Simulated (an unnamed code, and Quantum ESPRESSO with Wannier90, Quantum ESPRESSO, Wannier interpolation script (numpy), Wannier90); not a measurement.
## free-standing triangular Os monolayer, spacing 3.069 A: Hall conductivities by two programs

Aim: run one cell of free-standing triangular Os monolayer, spacing 3.069 A through two programs and see how far the Hall conductivities agree.

Program: unnamed code, and Quantum ESPRESSO with Wannier90. Level of theory: PBE, plane waves, spinors with spin–orbit coupling; Wannier interpolation. Results are calculated unless marked as measured.

### Step 1. Starting point

The cell holds 1 atom: 1 Os. Its edges and angles: a = 3.069 Å, b = 3.069 Å, c = 14.000 Å, α = 90.0°, β = 90.0°, γ = 120.0°. model lattice. Vacuum lies along c.

 

### Step 2. The state with spin–orbit coupling, the unnamed code

Without spin–orbit coupling the anomalous Hall conductivity of a collinear magnet vanishes, so the run uses two-component states. It also sets the energy scale for the windows of the Wannier step. With the coupling on, the direction of the moments lowers the symmetry and decides which components may be finite. A path through the zone is solved too, as a test for the model.

Starting order: parallel moments, majority spin along (0.00, 0.00, 1.00).

input.yaml reads:

```yaml
crystal:
  lattice:
    - [3.069, 0.0, 0.0]
    - [-1.5345, 2.657832, 0.0]
    - [0.0, 0.0, 14.0]
  atoms:
    - { symbol: Os, position: [0.0, 0.0, 0.5], spin: 1.0, spin_axis: [0.0, 0.0, 1.0] }
kpoints:
  mp_grid: { grid: [8, 8, 1] }
  band_path:
    path:
      - [0.0, 0.0, 0.0]
      - [0.4999999975, 3.4e-09, 0.0]
      - [0.3333333317, 0.3333333384, 0.0]
      - [0.0, 0.0, 0.0]
    npoints: 15
scf:
  occupations: { method: fermi_dirac, width: 0.05 }
  n_extra_bands: 12
  max_iter: 120
hamiltonian:
  xc: pbe
  pseudopotentials: { kind: nc_fr }
magnetization:
  noncollinear: true
  spin_orbit: true
basis:
  ecutwfc: 810.0
output:
  write_bands: true
  eigenvalues: true
checkpoint:
  write: ck
```

Launch:

```
> dft run input.yaml --threads 2 --pin off --max-ram 6144MiB --backend cpu --events-out ev --progress --plain --runs-dir out
```

Numbers of over 12 decimals in the logs are rounded to 6 here.

What it wrote:

```text
Warning: basis.ecutwfc = 810 eV is below the records' recommended 1006.821291 eV, and the density's cutoff is lower with it unless basis.ecutrho_ratio is high enough to keep the records' density cutoff: compare with a run at a higher cutoff
scf.n_extra_bands = 12 over 16 filled bands (N_el = 16.0): the run solves 28 bands
Engine: dft, aarch64-unknown-linux-gnu
Pseudopotentials: kind: nc_fr
[...]
k-point 0: bands = [... 12 lower, -2.4495, -2.3593, -2.3245, -1.4978, -1.0380, -1.0196, -0.2298, -0.2280, ... 8 higher]
  k-point 1: bands = [... 12 lower, -2.5716, -2.4482, -2.2385, -1.5557, -1.3460, -0.9998, -0.9647, 0.0000, ... 8 higher]
  k-point 2: bands = [... 12 lower, -3.1117, -2.5312, -1.8718, -1.7720, -1.4993, -0.8695, -0.5583, -0.1794, ... 8 higher]
  k-point 9: bands = [... 12 lower, -2.6338, -2.5430, -2.0921, -1.7595, -1.3570, -0.2956, 2.7510, 3.5880, ... 8 higher]
[key lines of the parts left out:]
SCF converged after 13 iterations
Magnetization: |M| = 2.0570 μB,  M = (-0.0000, +0.0000, +2.0570) μB
Free energy (F): -2754.315863 eV
Fermi energy:    -1.230321 eV
```

Wall time 43 s (2 threads of Arm Neoverse V1, shared host); peak memory 0.67 GiB; 84 s of CPU time.

Read from the output:

```
Fermi energy  : -1.230 eV
magnetization : 2.057 μB
```

The run ends ferromagnetic, in the typed pattern.

The cutoff lies under the one recommended for these potentials, to save time; total energies need not be converged at it.

### Step 3. Overlaps and projections

Hall sums need up to millions of k-points, far too many to solve directly. Wannier functions carry the Hamiltonian from a coarse mesh to any point. States in the frozen window are kept exactly on the mesh, and the wide outer window gives the s and p orbitals states to project on.

Trial orbitals: Os 6s, Os 6p and Os 5d (18 spinor functions). The windows are counted from the Fermi energy of the run before: outer to 38.0 eV above it, frozen to 3.0 eV.

input.yaml, the sections that differ from step 2:

```yaml
kpoints:
  mp_grid: { grid: [8, 8, 1] }
checkpoint:
  read: ck
  post_process_only: true
output:
  wannier:
    kmesh: [5, 5, 1]
    projections:
      - { species: Os, l: s, shell: 6 }
      - { species: Os, l: p, shell: 6 }
      - { species: Os, l: d, shell: 5 }
    seedname: w
    disentanglement:
      window: [-7.07, 36.77]
      frozen_window: [-7.07, 1.77]
      conv_tol: 1.0e-07
      mix: 1.0
    minimise: true
    conv_tol: 1.0e-05
    max_iter: 1500
    write_tb: true
    ahc: { kmesh: [20, 20, 1], sigma_tolerance_s_per_cm: 10.0 }
# crystal, scf, hamiltonian, magnetization, basis: as in step 2
```

What it wrote:

```text
[...]
Os: the file doesn't list 6p, so it is added from the neutral free atom
[...]
Crystal: 1 atoms, lattice volume = 114.196 Å³
Basis set: ecut = 810 eV, 5939 PW (Γ)
Bands: 28, of which v1, the nominal top of the filled ones, is band 16 counted from 1 (15 counted from 0)
Symmetry: 12 space group operations + 12 with time reversal
[...]
k-points: 10 of 64 (time reversal used)
[...]
Wannier search: line search 1 of at most 1500: gauge-dependent spread (as the search counts it) 11.5752729 Å², largest recent change 2.4e0 Å² and fall left 6.6e-2 Å² against conv_tol 1.0e-5 Å², 0 stops escaped
WARN: <dir> by an estimate from the overlaps, the levels of the selected subspace lie 0.034 eV from the frozen bands on average, midway between mesh points. Up to 0.02 eV counts as a good interpolation. More projections, another frozen window or a finer output.wannier.kmesh can bring them closer
[key lines of the parts left out:]
Magnetization: |M| = 2.0570 μB,  M = (-0.0000, -0.0000, +2.0570) μB
Free energy (F): -2754.315863 eV
Fermi energy:    -1.230321 eV
```

It took 3.9 min on 2 threads; peak memory 1.6 GiB; 7.6 min of CPU time.

This step gave:

```yaml
gauge_invariant_spread: 17.16 Å²
total_spread: 21.66 Å²
line_searches_of_the_spread: 80
subspace_iterations: 66
mean_miss_of_frozen_states_between_mesh_points: 0.03352 eV
```

### Step 4. Sums over the zone

Now the model is summed over the zone. Several meshes show the convergence; the finer ones use the symmetry of the state to skip equivalent points.

A script picks the subspace from the projections, lowers the spread by a short descent, and takes spin and orbital operators from the orthonormalised projections. Pairs of states closer than 0.02 eV are damped in the spin and orbital sums (the key broadening serves the optics alone). Meshes are rounded to multiples of the Wannier mesh, and the results are averaged over the point group, which imposes its zeros and equalities. The tops of the windows are set anew from the energies on the Wannier mesh. The key l_leaves_out drops the listed p shells from the orbital operator. The cell holds 14.0 Å along the normal, vacuum included. Logs give S/cm of that cell; tables and results give the sheet's conductance, and components with a current or field along the normal have no meaning. The axis is that of the majority spin, which the programs print as a positive magnetization.

berry.in reads:

```
seed = w
model = projections
fermi_energy = -1.23032
temperature = 200
threads = 2
electrons = 8
moments = 0.000 0.000 1.401
meshes = 60 60 1  130 130 1  195 195 1
reduce_mesh = true
outer_window = -7.07 36.73
frozen_window = -7.07 1.77
subspace_iterations = 15
spread_steps = 150
start = atomic
l_leaves_out = 2  # p shells of the metals
broadening = 0.2
plane = -0.5 -0.5 -0.0  1 0 0  0 1 0
plane_points = 61
node_window = 0.2
node_mesh = 14
tight_binding_limit = true
bands_file = bands.tsv
path = 0 0 0  0.5 3.4e-09 0  0.33333333 0.33333334 0  0 0 0
check_window = 1.5
```

Launch:

```
> python berry.py berry.in
```

What it wrote:

```text
Wannier interpolation of Berry-phase quantities

 bands 151, functions 18, k-points 25 (5 5 1), neighbours 8
 states in the outer window: 116 to 142; frozen: 10 to 14
 subspace: Omega_I = 16.7328 A^2 after 15 iterations; least singular value of the projections 1.22e-01; spread descent 150 steps; share on the trial orbitals 0.9477
 total spread 21.4232 A^2
   n      centre (A)                     spread (A^2)
   1    0.3151    0.4287    6.6660     1.1726
   2    0.1526   -0.5221    6.7558     1.1386
   3    0.3337    0.3702    7.5697     1.2777
   4    0.3217   -0.3537    7.5995     1.1973
   5   -0.3929    0.3587    6.7448     1.1484
   6   -0.4278   -0.2651    6.7355     1.1317
[...]
sums are averaged over 24 operations of the point group (12 with time reversal)
 Fermi level of the model for 8 electrons at 200 K: -1.2389 eV (-9 meV from the typed one)

 bands on the path within 1.5 eV of the Fermi level: miss against the run's own, r.m.s. 31.0 meV, largest 220 meV (620 levels)
 model ready after 7 s

 anomalous Hall conductivity at the Fermi level (S/cm)
   mesh            T = 0: yz          zx          xy    |  T: yz          zx          xy       seconds   points summed
   60   60    1          0.0         0.0      -242.4  |         0.0         0.0      -225.6       1.2      3600
  130  130    1          0.0         0.0      -212.0  |         0.0         0.0      -235.9       0.6      1750
  195  195    1          0.0         0.0      -206.2  |         0.0         0.0      -231.8       1.2      3675
 mesh 60 60 1: spin Hall z:xy x:yz y:zx      30.2      -1.5      41.8; orbital     931.5    -301.0      52.3; Nernst   0.000   0.000   0.471
 mesh 130 130 1: spin Hall z:xy x:yz y:zx      26.4      -1.9      42.8; orbital     933.6    -301.5      57.1; Nernst   0.000   0.000   0.725
 mesh 195 195 1: spin Hall z:xy x:yz y:zx      27.8      -2.0      42.6; orbital     934.4    -301.6      56.4; Nernst   0.000   0.000   0.667
 without the off-diagonal position elements, mesh 130 130 1, at T:         0.0         0.0      -242.8
 largest part removed by the averaging on the shifted mesh 60 60 1 (noise of model and mesh): ahc 0, shc 48, ohc 81

 at the Fermi level, T = 200 K: states below 8.000, density of states 1.530 /eV a cell
 anomalous Nernst conductivity yz zx xy (A/(m K)):     0.000     0.000     0.667
 plasma energies xx yy zz (eV):    4.127    4.127    0.000
 spin moment of the model (muB):    0.000    0.000    1.904
 orbital moment about the atoms (muB):   0.0000   0.0000   0.3961
 spin Hall conductivity ((hbar/e) S/cm); rows current, columns field
   x         0.0        0.0        0.0
             0.0        0.0       -2.0
             0.0      -42.6        0.0
   y         0.0        0.0        2.0
             0.0        0.0        0.0
            42.6        0.0        0.0
   z         0.0       27.8        0.0
           -27.8        0.0        0.0
             0.0        0.0        0.0
 orbital (atom-centred) Hall conductivity ((hbar/e) S/cm); rows current, columns field
   x         0.0        0.0        0.0
             0.0        0.0     -301.6
             0.0      -56.4        0.0
   y         0.0        0.0      301.6
             0.0        0.0        0.0
            56.4        0.0        0.0
   z         0.0      934.4        0.0
          -934.4        0.0        0.0
             0.0        0.0        0.0
[...]
curvature map on 61 x 61 points: largest |Omega| x y z (A^2)       14.0       14.1      344.0

 touching points of neighbouring bands within 0.2 eV: 0 found (0 s; the search isn't exhaustive)
    k (fractional)              lower band  E-EF (eV)  Chern number

 done after 11 s
```

Elapsed: 12 s, on 2 threads; peak memory 0.38 GiB.

The model follows the run's bands within 1.5 eV of the Fermi energy to 31 meV r.m.s. and 220 meV at worst, inside the 50 and 400 meV that were set as limits.

On the meshes from coarse to fine the Hall conductance at 200 K reads -0.815, -0.853 and -0.838 e²/h. The last step changes it by about 2 %, so at the Fermi energy the sum has settled for this model.

On the meshes from coarse to fine the spin Hall component z:xy at 200 K reads 0.109, 0.095 and 0.100 (hbar/e) e²/h. The value is small, and the last step changes it by about 0.005.

T = 200 K, mesh [195, 195, 1]. Table of anomalous Hall conductivity, xy by shift of the Fermi energy, zero at the neutral filling:

```
shift of the Fermi energy (eV)  anomalous Hall conductivity, xy (e²/h)
                         -1.50                                   0.201
                         -1.40                                   0.079
                         -1.30                                   0.877
                         -1.20                                   0.665
                         -1.10                                  -0.681
                         -1.00                                  -0.455
                         -0.90                                  -0.164
                         -0.80                                   0.423
                         -0.65                                  -0.615
                         -0.55                                   -2.77
                         -0.45                                   -4.03
                         -0.35                                   -3.79
                         -0.25                                   -1.17
                         -0.15                                   0.461
                         -0.05                                   -0.36
                          0.00                                  -0.838
                          0.05                                  -0.895
                          0.15                                  -0.572
                          0.25                                   0.298
                          0.35                                  -0.784
                          0.45                                   -1.81
                          0.55                                   -3.12
                          0.65                                   -4.35
                          0.80                                   -4.68
                          0.90                                   -3.21
                          1.00                                   -1.20
                          1.10                                  -0.781
                          1.20                                  -0.991
                          1.30                                   -1.54
                          1.40                                   -1.57
                          1.50                                   -1.10
```

T = 200 K, mesh [195, 195, 1]. Table of spin Hall conductivity, z:xy by shift of the Fermi energy, zero at the neutral filling:

```
shift of the Fermi energy (eV)  spin Hall conductivity, z:xy ((hbar/e) e²/h)
                         -1.50                                          0.02
                         -1.40                                         0.186
                         -1.30                                         0.006
                         -1.20                                         0.879
                         -1.10                                          2.35
                         -1.00                                          2.10
                         -0.90                                          1.21
                         -0.80                                         0.758
                         -0.65                                         0.401
                         -0.55                                         0.201
                         -0.45                                         0.129
                         -0.35                                         0.026
                         -0.25                                         0.024
                         -0.15                                         0.172
                         -0.05                                         0.144
                          0.00                                           0.1
                          0.05                                         0.121
                          0.15                                         0.115
                          0.25                                         0.361
                          0.35                                         0.389
                          0.45                                         0.561
                          0.55                                         0.965
                          0.65                                          1.31
                          0.80                                         0.248
                          0.90                                         0.332
                          1.00                                         0.938
                          1.10                                          1.14
                          1.20                                          1.36
                          1.30                                          1.55
                          1.40                                          1.44
                          1.50                                          1.07
```

### Step 5. The state with spin–orbit coupling, Quantum ESPRESSO

The second program starts from the same cell and the same pattern of moments (typed as fractions of the valence charge, somewhat larger).

Starting order: parallel moments, majority spin along (0.00, 0.00, 1.00).

scf.in reads:

```
&control
  calculation = 'scf', prefix = 'w', outdir = './tmp', pseudo_dir = './pseudo'
/
&system
  ibrav = 0, nat = 1, ntyp = 1
  ecutwfc = 63
  occupations = 'smearing', smearing = 'fd', degauss = 0.003675
  nbnd = 29
  noncolin = .true., lspinorb = .true.
  starting_magnetization(1) = 0.094, angle1(1) = 0.0000, angle2(1) = 0.0000
/
&electrons
  conv_thr = 1e-09, mixing_beta = 0.4, mixing_mode = 'plain', electron_maxstep = 100
/
CELL_PARAMETERS angstrom
 3.06900000 0.00000000 0.00000000
 -1.53450000 2.65783200 0.00000000
 0.00000000 0.00000000 14.00000000
ATOMIC_SPECIES
 Os 1.0 Os.upf
ATOMIC_POSITIONS crystal
 Os 0.00000000 0.00000000 0.50000000
K_POINTS automatic
 8 8 1 0 0 0
```

Launch:

```
> OMP_NUM_THREADS=1 mpirun -n 2 pw.x -nk 2 -in scf.in > scf.out
```

What it wrote:

```text
[excerpt: banner, timings and solver notes left out]
Program PWSCF v.7.5 starts
     bravais-lattice index     =            0
     lattice parameter (alat)  =       5.7996  a.u.
     unit-cell volume          =     770.6356 (a.u.)^3
     number of atoms/cell      =            1
     number of atomic types    =            1
     number of electrons       =        16.00
     number of Kohn-Sham states=           29
[...]
Called by *egterg:
     Called by h_psi:
     General routines
     Parallel routines
=------------------------------------------------------------------------------=
   JOB DONE.
=------------------------------------------------------------------------------=
=------------------------------------------------------------------------------=
   JOB DONE.
=------------------------------------------------------------------------------=
[key lines of the parts left out:]
total magnetization       =     0.00     0.00     2.08 Bohr mag/cell
!    total energy              =    -202.43901206 Ry
the Fermi energy is    -1.2204 ev
convergence has been achieved in  12 iterations
```

Hardware: 2 MPI ranks.

This step gave:

* Fermi energy: -1.220 eV
* magnetization: 0, 0, 2.08 μB
* absolute magnetization: 2.12 μB

The run ends ferromagnetic, in the typed pattern.

### Step 6. Non-self-consistent run

This interface needs every point of a uniform mesh, without symmetry, and many empty states for the outer window.

nscf.in reads:

```
&control
  calculation = 'nscf', prefix = 'w', outdir = './tmp', pseudo_dir = './pseudo', verbosity = 'low'
/
&system
  ibrav = 0, nat = 1, ntyp = 1
  ecutwfc = 63
  occupations = 'smearing', smearing = 'fd', degauss = 0.003675
  nbnd = 89
  noncolin = .true., lspinorb = .true.
  starting_magnetization(1) = 0.094, angle1(1) = 0.0000, angle2(1) = 0.0000
  nosym = .true., noinv = .true.
/
&electrons
  conv_thr = 1e-09, mixing_beta = 0.4, mixing_mode = 'plain', electron_maxstep = 100, diago_full_acc = .true.
/
CELL_PARAMETERS angstrom
 3.06900000 0.00000000 0.00000000
 -1.53450000 2.65783200 0.00000000
 0.00000000 0.00000000 14.00000000
ATOMIC_SPECIES
 Os 1.0 Os.upf
ATOMIC_POSITIONS crystal
 Os 0.00000000 0.00000000 0.50000000
K_POINTS crystal
25
 0.0000000000 0.0000000000 0.0000000000 0.04000000
 0.0000000000 0.2000000000 0.0000000000 0.04000000
 0.0000000000 0.4000000000 0.0000000000 0.04000000
 ... (the rest of the uniform mesh)
```

Launch:

```
> OMP_NUM_THREADS=1 mpirun -n 2 pw.x -nk 2 -in nscf.in > nscf.out
```

What it wrote:

```text
[excerpt: banner, timings and solver notes left out]
[banner, memory and clock lines left out]
     bravais-lattice index     =            0
     lattice parameter (alat)  =       5.7996  a.u.
     unit-cell volume          =     770.6356 (a.u.)^3
     number of atoms/cell      =            1
     number of atomic types    =            1
     number of electrons       =        16.00
     number of Kohn-Sham states=           89
     kinetic-energy cutoff     =      63.0000  Ry
     charge density cutoff     =     252.0000  Ry
[...]
18.8809  18.9971  19.0415  19.1965  19.2709  19.5539  19.6586  19.9340
    20.2864  20.7468  21.1989  21.7350  22.4233  22.6740  22.9493  23.1714
    23.5228  23.5697  23.6482  23.9063  24.1499  24.1832  24.9127  25.1837
    25.2954  25.4859  25.9167  26.2609  26.2865  26.6986  27.1156  27.3448
    27.8409
     the Fermi energy is    -1.1594 ev
     (compare with:    -1.2204 eV, computed in scf)
     XML data file, pseudopotentials, collected wavefunctions
```

(Continued in part 2 of 2.)

[Logs and program files are shortened in this print: banners, set-up blocks, solver, clock and traceback lines can be left out without a mark of their own.]

[Logs are printed without paths, hosts, clocks, repeated set-up lines and the standing remarks that a program may print on its own settings, such as how far it seeks lower states.]

[Hosts, paths, dates, database ids (printed as entryN), source tags and the programs' standing remarks are cut or masked in the printed files.]

[Where a cell is said to come from a database of computed structures, the database is the Materials Project.]

[Lattice constants of own cells that a recipe calls measured were typed without a cited source.]
